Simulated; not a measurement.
**Simulated STM of Au(110)-(3x1)-Ce, hollow site**

Wanted: filled- and empty-state images of Au(110)-(3x1)-Ce, hollow site.

Calculated with an electronic-structure code; plane-wave DFT, PBEsol, built-in PAW, in the first sound run; inputs show where later runs differ.

### 1. The starting structure

The cell holds 16 atoms: 15 Au and 1 Ce. Its edges and angles: a = 4.080 Å, b = 8.655 Å, c = 25.174 Å, α = 90.0°, β = 90.0°, γ = 90.0°. Vacuum lies along c.

### 2. Relaxing the slab

The structure is relaxed first, because levels and dipoles at a surface follow the positions of the outer atoms.

input.yaml

```yaml
crystal:
  lattice:
    - [4.08, 0.0, 0.0]
    - [0.0, 8.6549870017, 0.0]
    - [0.0, 0.0, 25.1741543905]
  atoms:
    - { symbol: Au, position: [0.0, 0.0, 0.3376478855] }
    - { symbol: Au, position: [0.0, 0.33333333, 0.3376478855] }
    - { symbol: Au, position: [0.0, 0.66666667, 0.3376478855] }
    - { symbol: Au, position: [0.5, 0.16666667, 0.3949486318] }
    - { symbol: Au, position: [0.5, 0.5, 0.3949486318] }
    - { symbol: Au, position: [0.5, 0.83333333, 0.3949486318] }
    - { symbol: Au, position: [0.0, 0.0, 0.4522493781] }
    - { symbol: Au, position: [0.0, 0.33333333, 0.4522493781] }
    - { symbol: Au, position: [0.0, 0.66666667, 0.4522493781] }
    - { symbol: Au, position: [0.5, 0.16666667, 0.5095501244] }
    - { symbol: Au, position: [0.5, 0.5, 0.5095501244] }
    - { symbol: Au, position: [0.5, 0.83333333, 0.5095501244] }
    - { symbol: Au, position: [0.0, 0.0, 0.5668508707] }
    - { symbol: Au, position: [0.0, 0.33333333, 0.5668508707] }
    - { symbol: Au, position: [0.0, 0.66666667, 0.5668508707] }
    - { symbol: Ce, position: [0.5, 0.1666666667, 0.6623521145] }
kpoints:
  mp_grid: { grid: [7, 4, 1] }
hamiltonian:
  xc: pbesol
scf:
  occupations: { method: fermi_dirac, width: 0.1 }
  convergence: { dr2_threshold: 1.0e-08 }
efield:
  axis: 3
  dipole_correction: true
  ramp_position: 0.97
  ramp_width: 0.06
relax:
  f_tol: 0.015
  max_steps: 90
  constraints: [{ sites: [0, 1, 2, 3, 4, 5] }]
output:
  write_potential: true
  write_density: true
  volumetric_format: npy
```

Command:

```bash
$ dft run input.yaml --threads 4 --pin off --max-ram 12288MiB --backend cpu --events-out ev --progress --plain --runs-dir out
```

Numbers of over 12 decimals in the logs are rounded to 6 here.

The log of the run:

```text
Engine: dft, x86_64-unknown-linux-gnu
Pseudopotentials: kind: paw
Pseudopotential: Au, paw, valence charge 19, recommended cutoff 420 eV (normal), Au.paw
Pseudopotential: Ce, paw, valence charge 12, recommended cutoff 420 eV (normal), Ce.paw
Functional definition: PBEsol
  exchange = pbesol_x
  correlation = pbesol_c
Crystal: 16 atoms, lattice volume = 888.958 Å³
Basis set: ecut = 420 eV, 17297 PW (Γ), exchange–correlation on 60×120×360 points (8 copies of the dense FFT grid, shifted against one another)
Bands: 179, of which v1, the nominal top of the filled ones, is band 149 counted from 1 (148 counted from 0)
Symmetry: 4 space group operations
Space group: Pmm2 (ITA 25), of the structure as read, at distance tolerance 9.6e-5 Å
k-points: 12 of 28
Non-local potential: Au, projectors of the file, l = 0: 3, l = 1: 2, l = 2: 2, l = 3: 1
Non-local potential: Ce, projectors of the file, l = 0: 3, l = 1: 2, l = 2: 2, l = 3: 3
PAW form: soft (Blöchl's): semilocal exchange-correlation on the pseudo side does not see the compensation charge
PAW frozen core: Au, regenerated for the run's functional, and the local potential with it (the file was generated under x = pbe(κ = 0.804, μ = 0.219515), c = pbe(β = 0.066725))
PAW frozen core: Ce, regenerated for the run's functional, and the local potential with it (the file was generated under x = pbe(κ = 0.804, μ = 0.219515), c = pbe(β = 0.066725))
PAW one-centre angular grid: Au, 590 points (default); XC on 64 Gauss nodes
PAW one-centre angular grid: Ce, 590 points (default); XC on 64 Gauss nodes
Initial density: superposition of atomic densities (neutral atoms: chi_scale 0, normalization atom), corrected by the library's trained network
Initial wavefunctions: pseudopotential atomic-orbital guess
Functional: x = pbesol(κ = 0.804, μ = 0.123457), c = pbesol(β = 0.046)
SCF iter   1: F=—  HF=-201585.289010 eV  |F-HF|=—  |Δ(HF+E_count)|=         —  Δρ=7.84e-3  dr2=2.03e0  ethr=1.77e-3  p=0.419 e·Å  D=8.54e-2 V/Å  ΔV_dip=-2.15 eV  dr2_dipole=2.05e-1  V_vac-E_F(+/−)=2.65/4.80 eV  ⟨swp⟩=6.9  Hψ=8273  notcnv=0  defer=33
efield: sawtooth ramp at fractional position 0.9700 (set: `efield.ramp_position`, or a place that a band, a saddle search or an elastic batch's reference lends), width 0.0600; the density the first Hamiltonian is built on has a dipole p = 0.419 e·Å; the dipole correction subtracts the counter field D = 8.54e-2 V/Å, which shifts the + side's vacuum level by -2.15 eV against the − side's; the planar-averaged density in the ramp window peaks in size at 1.3e-5 e/Å³
preconditioner: auto → LDOS  [metal: Δε(μ)=0.045 eV  Ē_g=6.500 eV  σ=0.100 eV  W_gap=0.11  n_scr=198 (ndim 8)  ℏωp=16.5 eV  f_vac=0.604  D(μ)=19.16/eV (n_scr^D=120)  β→1.0]
SCF iter   2: F=—  HF=-201585.319764 eV  |F-HF|=—  |Δ(HF+E_count)|=   3.08e-2  Δρ=7.27e-3  dr2=4.00e-1  ethr=6.84e-4  p=0.475 e·Å  D=9.67e-2 V/Å  ΔV_dip=-2.43 eV  dr2_dipole=7.20e-3  V_vac-E_F(+/−)=2.69/5.13 eV  ⟨swp⟩=3.1  Hψ=3766  notcnv=0  defer=75
SCF iter   3: F=—  HF=-201585.278397 eV  |F-HF|=—  |Δ(HF+E_count)|=   4.14e-2  Δρ=4.16e-3  dr2=2.14e-1  ethr=1.35e-4  p=0.468 e·Å  D=9.53e-2 V/Å  ΔV_dip=-2.40 eV  dr2_dipole=3.20e-2  V_vac-E_F(+/−)=2.67/5.07 eV  ⟨swp⟩=2.0  Hψ=3417  notcnv=0  defer=75
SCF iter   4: F=—  HF=-201585.267476 eV  |F-HF|=—  |Δ(HF+E_count)|=   1.09e-2  Δρ=1.99e-3  dr2=5.27e-2  ethr=7.21e-5  p=0.468 e·Å  D=9.53e-2 V/Å  ΔV_dip=-2.40 eV  dr2_dipole=1.06e-2  V_vac-E_F(+/−)=2.65/5.05 eV  ⟨swp⟩=2.0  Hψ=2121  notcnv=0  defer=75
SCF iter   5: F=—  HF=-201585.264399 eV  |F-HF|=—  |Δ(HF+E_count)|=   3.08e-3  Δρ=4.93e-4  dr2=1.71e-3  ethr=1.77e-5  p=0.471 e·Å  D=9.59e-2 V/Å  ΔV_dip=-2.41 eV  dr2_dipole=7.54e-5  V_vac-E_F(+/−)=2.64/5.06 eV  ⟨swp⟩=1.0  Hψ=2073  notcnv=0  defer=75
SCF iter   6: F=—  HF=-201585.264627 eV  |F-HF|=—  |Δ(HF+E_count)|=   2.28e-4  Δρ=5.23e-4  dr2=1.37e-3  ethr=5.74e-7  p=0.471 e·Å  D=9.59e-2 V/Å  ΔV_dip=-2.41 eV  dr2_dipole=2.11e-5  V_vac-E_F(+/−)=2.64/5.05 eV  ⟨swp⟩=2.0  Hψ=3202  notcnv=0  defer=75
SCF iter   7: F=—  HF=-201585.264393 eV  |F-HF|=—  |Δ(HF+E_count)|=   2.34e-4  Δρ=1.37e-4  dr2=1.83e-4  ethr=4.60e-7  p=0.471 e·Å  D=9.58e-2 V/Å  ΔV_dip=-2.41 eV  dr2_dipole=1.72e-6  V_vac-E_F(+/−)=2.63/5.05 eV  ⟨swp⟩=2.0  Hψ=2618  notcnv=0  defer=75
SCF iter   8: F=—  HF=-201585.264502 eV  |F-HF|=—  |Δ(HF+E_count)|=   1.09e-4  Δρ=6.83e-5  dr2=5.65e-5  ethr=6.18e-8  p=0.472 e·Å  D=9.60e-2 V/Å  ΔV_dip=-2.42 eV  dr2_dipole=5.54e-7  V_vac-E_F(+/−)=2.63/5.04 eV  ⟨swp⟩=2.1  Hψ=3242  notcnv=0  defer=75
SCF iter   9: F=—  HF=-201585.264521 eV  |F-HF|=—  |Δ(HF+E_count)|=   1.88e-5  Δρ=2.17e-5  dr2=5.76e-6  ethr=1.90e-8  p=0.473 e·Å  D=9.62e-2 V/Å  ΔV_dip=-2.42 eV  dr2_dipole=7.45e-8  V_vac-E_F(+/−)=2.62/5.04 eV  ⟨swp⟩=2.0  Hψ=3246  notcnv=0  defer=75
SCF iter  10: F=—  HF=-201585.264711 eV  |F-HF|=—  |Δ(HF+E_count)|=   1.90e-4  Δρ=6.82e-6  dr2=3.63e-7  ethr=1.94e-9  p=0.473 e·Å  D=9.63e-2 V/Å  ΔV_dip=-2.42 eV  dr2_dipole=4.97e-8  V_vac-E_F(+/−)=2.62/5.04 eV  ⟨swp⟩=2.2  Hψ=3323  notcnv=0  defer=74
SCF iter  11: F=—  HF=-201585.264714 eV  |F-HF|=—  |Δ(HF+E_count)|=   3.29e-6  Δρ=2.86e-6  dr2=1.13e-7  ethr=1.22e-10  p=0.473 e·Å  D=9.63e-2 V/Å  ΔV_dip=-2.42 eV  dr2_dipole=1.39e-9  V_vac-E_F(+/−)=2.62/5.04 eV  ⟨swp⟩=2.8  Hψ=3380  notcnv=0  defer=74
SCF iter  12: F=—  HF=-201585.264715 eV  |F-HF|=—  |Δ(HF+E_count)|=   3.58e-7  Δρ=1.31e-6  dr2=2.22e-8  ethr=3.80e-11  p=0.473 e·Å  D=9.63e-2 V/Å  ΔV_dip=-2.42 eV  dr2_dipole=4.11e-9  V_vac-E_F(+/−)=2.62/5.04 eV  ⟨swp⟩=2.8  Hψ=3308  notcnv=0  defer=74
SCF iter  13: F=—  HF=-201585.264715 eV  |F-HF|=—  |Δ(HF+E_count)|=   1.77e-8  Δρ=1.48e-6  dr2=1.47e-8  ethr=3.37e-12  p=0.473 e·Å  D=9.63e-2 V/Å  ΔV_dip=-2.43 eV  dr2_dipole=8.88e-10  V_vac-E_F(+/−)=2.62/5.04 eV  ⟨swp⟩=9.3  Hψ=14672  notcnv=0
SCF iter  14: F=-201585.264715 eV  HF=-201585.264715 eV  |F-HF|=3.28e-8  |Δ(HF+E_count)|=   6.72e-9  Δρ=5.42e-7  dr2=2.15e-9  ethr=3.37e-12  p=0.473 e·Å  D=9.63e-2 V/Å  ΔV_dip=-2.43 eV  dr2_dipole=4.12e-10  V_vac-E_F(+/−)=2.62/5.04 eV  ⟨swp⟩=8.1  Hψ=12789  notcnv=0
SCF 1 converged in 14 iterations: F = -201585.264715 eV  dr2 = 2.15e-9
  greatest PAW one-centre occupation: 1.001 electrons in one spin orbital (limit 2), on the Au atom at site 5 (counted from 0), in its partial waves of l = 0
relax step   1: F+E_penalty+E_count = -201585.26471485 eV  Δ(F+E_penalty+E_count) = +0.000e0 eV  max|allowed force component| = 2.367e0 eV/Å  Δτ_max = 0.0000 Å  (14 SCF iters, accepted)
Initial density: handed on by an earlier stage of this run
Initial wavefunctions: those handed on with the density
[...]
SCF iter   1: F=—  HF=-201586.999751 eV  |F-HF|=—  |Δ(HF+E_count)|=         —  Δρ=3.08e-4  dr2=1.10e-3  ethr=6.17e-6  p=0.551 e·Å  D=1.12e-1 V/Å  ΔV_dip=-2.82 eV  dr2_dipole=1.26e-4  V_vac-E_F(+/−)=2.33/5.15 eV  ⟨swp⟩=2.1  Hψ=3886  notcnv=0  defer=98
efield: sawtooth ramp at fractional position 0.9700 (set: `efield.ramp_position`, or a place that a band, a saddle search or an elastic batch's reference lends), width 0.0600; the density the first Hamiltonian is built on has a dipole p = 0.551 e·Å; the dipole correction subtracts the counter field D = 1.12e-1 V/Å, which shifts the + side's vacuum level by -2.82 eV against the − side's; the planar-averaged density in the ramp window peaks in size at 1.4e-5 e/Å³
preconditioner: auto → LDOS  [metal: Δε(μ)=0.076 eV  Ē_g=6.876 eV  σ=0.100 eV  W_gap=0.19  n_scr=198 (ndim 8)  ℏωp=16.5 eV  f_vac=0.622  D(μ)=13.78/eV (n_scr^D=62)  β→1.0]
SCF iter   2: F=—  HF=-201586.999619 eV  |F-HF|=—  |Δ(HF+E_count)|=   1.32e-4  Δρ=1.51e-4  dr2=2.86e-4  ethr=3.69e-7  p=0.552 e·Å  D=1.12e-1 V/Å  ΔV_dip=-2.83 eV  dr2_dipole=1.20e-6  V_vac-E_F(+/−)=2.32/5.15 eV  ⟨swp⟩=2.0  Hψ=4102  notcnv=0  defer=97
SCF iter   3: F=—  HF=-201586.999545 eV  |F-HF|=—  |Δ(HF+E_count)|=   7.46e-5  Δρ=7.66e-5  dr2=5.15e-5  ethr=9.61e-8  p=0.551 e·Å  D=1.12e-1 V/Å  ΔV_dip=-2.83 eV  dr2_dipole=1.30e-6  V_vac-E_F(+/−)=2.32/5.15 eV  ⟨swp⟩=2.2  Hψ=3741  notcnv=0  defer=97
SCF iter   4: F=—  HF=-201586.999524 eV  |F-HF|=—  |Δ(HF+E_count)|=   2.07e-5  Δρ=4.46e-5  dr2=1.02e-5  ethr=1.73e-8  p=0.551 e·Å  D=1.12e-1 V/Å  ΔV_dip=-2.83 eV  dr2_dipole=6.31e-8  V_vac-E_F(+/−)=2.32/5.15 eV  ⟨swp⟩=2.0  Hψ=3164  notcnv=0  defer=97
SCF iter   5: F=—  HF=-201586.999685 eV  |F-HF|=—  |Δ(HF+E_count)|=   1.61e-4  Δρ=7.93e-6  dr2=1.09e-6  ethr=3.43e-9  p=0.551 e·Å  D=1.12e-1 V/Å  ΔV_dip=-2.83 eV  dr2_dipole=8.84e-8  V_vac-E_F(+/−)=2.32/5.15 eV  ⟨swp⟩=2.3  Hψ=3274  notcnv=0  defer=97
SCF iter   6: F=—  HF=-201586.999685 eV  |F-HF|=—  |Δ(HF+E_count)|=   3.24e-7  Δρ=5.18e-6  dr2=1.40e-7  ethr=3.68e-10  p=0.551 e·Å  D=1.12e-1 V/Å  ΔV_dip=-2.83 eV  dr2_dipole=3.39e-11  V_vac-E_F(+/−)=2.33/5.15 eV  ⟨swp⟩=2.0  Hψ=3410  notcnv=0  defer=97
SCF iter   7: F=—  HF=-201586.999685 eV  |F-HF|=—  |Δ(HF+E_count)|=   9.94e-8  Δρ=2.01e-6  dr2=4.02e-8  ethr=4.70e-11  p=0.551 e·Å  D=1.12e-1 V/Å  ΔV_dip=-2.83 eV  dr2_dipole=4.39e-9  V_vac-E_F(+/−)=2.33/5.15 eV  ⟨swp⟩=2.2  Hψ=3132  notcnv=0  defer=97
SCF iter   8: F=—  HF=-201586.999686 eV  |F-HF|=—  |Δ(HF+E_count)|=   4.20e-8  Δρ=7.37e-7  dr2=1.33e-8  ethr=1.35e-11  p=0.551 e·Å  D=1.12e-1 V/Å  ΔV_dip=-2.83 eV  dr2_dipole=2.64e-9  V_vac-E_F(+/−)=2.33/5.15 eV  ⟨swp⟩=2.2  Hψ=3198  notcnv=0  defer=97
SCF iter   9: F=-201586.999686 eV  HF=-201586.999686 eV  |F-HF|=1.86e-9  |Δ(HF+E_count)|=   2.58e-8  Δρ=4.46e-7  dr2=3.84e-9  ethr=3.37e-12  p=0.551 e·Å  D=1.12e-1 V/Å  ΔV_dip=-2.83 eV  dr2_dipole=5.21e-10  V_vac-E_F(+/−)=2.33/5.15 eV  ⟨swp⟩=9.0  Hψ=14886  notcnv=0
SCF 8 converged in 9 iterations: F = -201586.999686 eV  dr2 = 3.84e-9
relax step   8: F+E_penalty+E_count = -201586.99968555 eV  Δ(F+E_penalty+E_count) = -2.888e-4 eV  max|allowed force component| = 9.009e-3 eV/Å  Δτ_max = 0.0112 Å  (9 SCF iters, accepted)
NSCF: frozen V_eff on 12 k-points
the band table was solved once a step of the walk had ended and its energy, with any forces and stress, was formed, with the checks that follow a solve (9503 applications of the Hamiltonian). They found nothing against the state; the energy, forces and stress were not computed again (output.eigenvalues in the input reference)
WARN: The output density's exchange-correlation potential varies sharply where the density is thin. Do not read a vacuum level from v_tot or v_xc, or from such a field of the output density. On a cell that repeats whose density bears no net charge and no dipole along the vacuum's axis use v_es (v_loc + v_h of the components); under efield.dipole_correction with no amplitude use v_es + v_field, which holds any externa [...]
SCF converged after 9 iterations
Free energy (F): -201586.999686 eV
Harris-Foulkes:  -201586.999686 eV  (|F-HF|=1.86e-9)
Internal energy: -201586.511443 eV  (E = F + TS)
E sigma→0 (E₀):  -201586.755564 eV
Entropy (-TS):   -0.488243 eV (-30.515 meV/atom)
Fermi energy:    3.811703 eV
Dipole field:    D = 0.112207 V/Å  (p = 0.551240 e·Å, saw-weighted, corrected)
Work function:   Φ+ = 2.3257 eV   Φ− = 5.1504 eV
Levels:          The Fermi level and band energies are counted from a zero that moves with the ramp; work functions are not
--- Per-component energies (eV) ---
  E_band       = -7957.123157
  E_kinetic    = 9430.815872
  E_local      = -485466.130662  (includes V_loc(G=0)·N_el)
  E_nonlocal   = 1130.415686
  E_hartree    = 238346.263980
  E_xc         = -3609.114031
  E_vxc        = -4350.825604  (∫ρ·V_xc dr)
  E_paw        = -148879.079451  (= ΣΔE_a)
  E_vpaw       = -5427.312343  (= ΣTr[D̂ρ^β])
  E_aug_tail   = 0.021126  (compensation charges beyond the density's cutoff)
  E_efield     = 0.030927  (sawtooth field / dipole correction)
  E_vefield    = 33.336183  (∫n·V_field dr)
  E_ewald      = 187455.396629
  E_core_change = 4.868482  (= ΣΔE_core)
  E_smearing   = -0.488243  (= −TS)
  E_closure    = 0.000000  (closes the sum)
  Σ components = -201586.999686   (vs F -201586.999686, Δ=0.00e0)
--- Forces (eV/Å), atoms counted from 1 ---
  atom   1  Au     0.00000000    -0.01635794     0.54010561
  atom   2  Au     0.00000000     0.01635794     0.54010561
  atom   3  Au     0.00000000     0.00000000     0.47652053
  atom   4  Au     0.00000000     0.00000000    -0.64487693
  atom   5  Au     0.00000000    -0.06778470    -0.45928192
  atom   6  Au     0.00000000     0.06778470    -0.45928192
  atom   7  Au     0.00000000     0.00303800    -0.00132231
  atom   8  Au     0.00000000    -0.00303800    -0.00132231
  atom   9  Au     0.00000000     0.00000000     0.00137419
  atom  10  Au     0.00000000     0.00000000    -0.00039674
  atom  11  Au     0.00000000    -0.00163956    -0.00286923
  atom  12  Au     0.00000000     0.00163956    -0.00286923
  atom  13  Au     0.00000000     0.00187481     0.00900872
  atom  14  Au     0.00000000    -0.00187481     0.00900872
  atom  15  Au     0.00000000     0.00000000    -0.00236781
  atom  16  Ce     0.00000000     0.00000000    -0.00148786
  max |Σ_I F_I| component: 4.71e-5 eV/Å
--- Band table (eV; the first three rows and the last of 12) ---
  k-point 0: bands = [... 145 lower, 2.2429, 3.1050, 3.1862, 3.5402, 4.0103, 4.0670, 4.0971, 4.1536, ... 26 higher]
  k-point 1: bands = [... 145 lower, 2.6757, 2.7788, 3.5081, 3.9249, 4.0077, 4.0632, 4.1004, 4.1805, ... 26 higher]
  k-point 2: bands = [... 145 lower, 3.6055, 3.6485, 3.7155, 4.0007, 4.0053, 4.0720, 4.1007, 4.1068, ... 26 higher]
  k-point 11: bands = [... 145 lower, 3.2151, 3.6336, 3.7074, 3.7832, 3.9575, 4.0769, 4.0864, 4.1062, ... 26 higher]
--- Relaxed structure (8 steps of the walk, 8 accepted, 0 SCFs on fresh bases) ---
  F+E_penalty+E_count = -201586.99968555 eV   max|allowed force component| = 9.009e-3 eV/Å
  atoms:
    - { symbol: Au, position: [0.0, 1.666666665789407e-9, 0.337648] }
    - { symbol: Au, position: [0.0, 0.333333, 0.337648] }
    - { symbol: Au, position: [0.0, 0.666667, 0.337648] }
    - { symbol: Au, position: [0.5, 0.166667, 0.3949486318] }
    - { symbol: Au, position: [0.5, 0.500000, 0.3949486318] }
    - { symbol: Au, position: [0.5, 0.833333, 0.3949486318] }
    - { symbol: Au, position: [0, -0.00142998, 0.453603] }
    - { symbol: Au, position: [0, 0.334763, 0.453603] }
    - { symbol: Au, position: [0.0, 0.666667, 0.451752] }
    - { symbol: Au, position: [0.5, 0.166667, 0.509532] }
    - { symbol: Au, position: [0.5, 0.501577, 0.512666] }
    - { symbol: Au, position: [0.5, 0.831756, 0.512666] }
    - { symbol: Au, position: [0.0, -0.013551, 0.571921] }
    - { symbol: Au, position: [0, 0.346885, 0.571921] }
    - { symbol: Au, position: [0.0, 0.666667, 0.566146] }
    - { symbol: Ce, position: [0.5, 0.166667, 0.624162] }
```

It took 9 min on 4 threads of Intel Xeon Platinum 8488C (Sapphire Rapids), shared host; peak memory 3.6 GiB.

This run has no spin polarisation, although Ce can carry a moment.

Step by step:

```
step  energy less that of the first step (eV)  largest force component (eV/Å)
   1                                   0.0000                          2.3674
   2                                  -0.5884                          2.2929
   3                                  -1.0894                          1.9419
   4                                  -1.4647                          1.2907
   5                                  -1.6705                          0.7083
   6                                  -1.7247                          0.3266
   7                                  -1.7347                          0.0548
   8                                  -1.7350                          0.0090
```

Forces are held to the 4 operations that the run works with; a distortion that breaks them can't arise in this run.

The atoms that moved most (Å):

```
atom     dx      dy      dz  length
Ce16  0.000   0.000  -0.961   0.961
Au14  0.000   0.117   0.128   0.173
Au13  0.000  -0.117   0.128   0.173
Au11  0.000   0.014   0.078   0.080
Au12  0.000  -0.014   0.078   0.080
 Au8  0.000   0.012   0.034   0.036
 Au7  0.000  -0.012   0.034   0.036
Au15  0.000   0.000  -0.018   0.018
```

This step gave:

```yaml
energy_at_zero_smearing: -201586.7556 eV
work_function_upper_face: 2.326 eV
work_function_lower_face: 5.150 eV
dipole_along_the_normal: 0.5512 e·Å
step_between_the_vacuum_levels: -2.825 eV
```

The relaxation took 8 steps and lowered the energy by 1.7 eV; the largest force on the free atoms ends at 0.0090 eV/Å.

The work function of the upper face is 2.33 eV.

[end of part 1 of 3]

[Logs are printed without paths, hosts, clocks, repeated set-up lines and the standing remarks that a program may print on its own settings, such as how far it seeks lower states.]

[Hosts, paths, dates, database ids (printed as entryN), source tags and the programs' standing remarks are cut or masked in the printed files.]
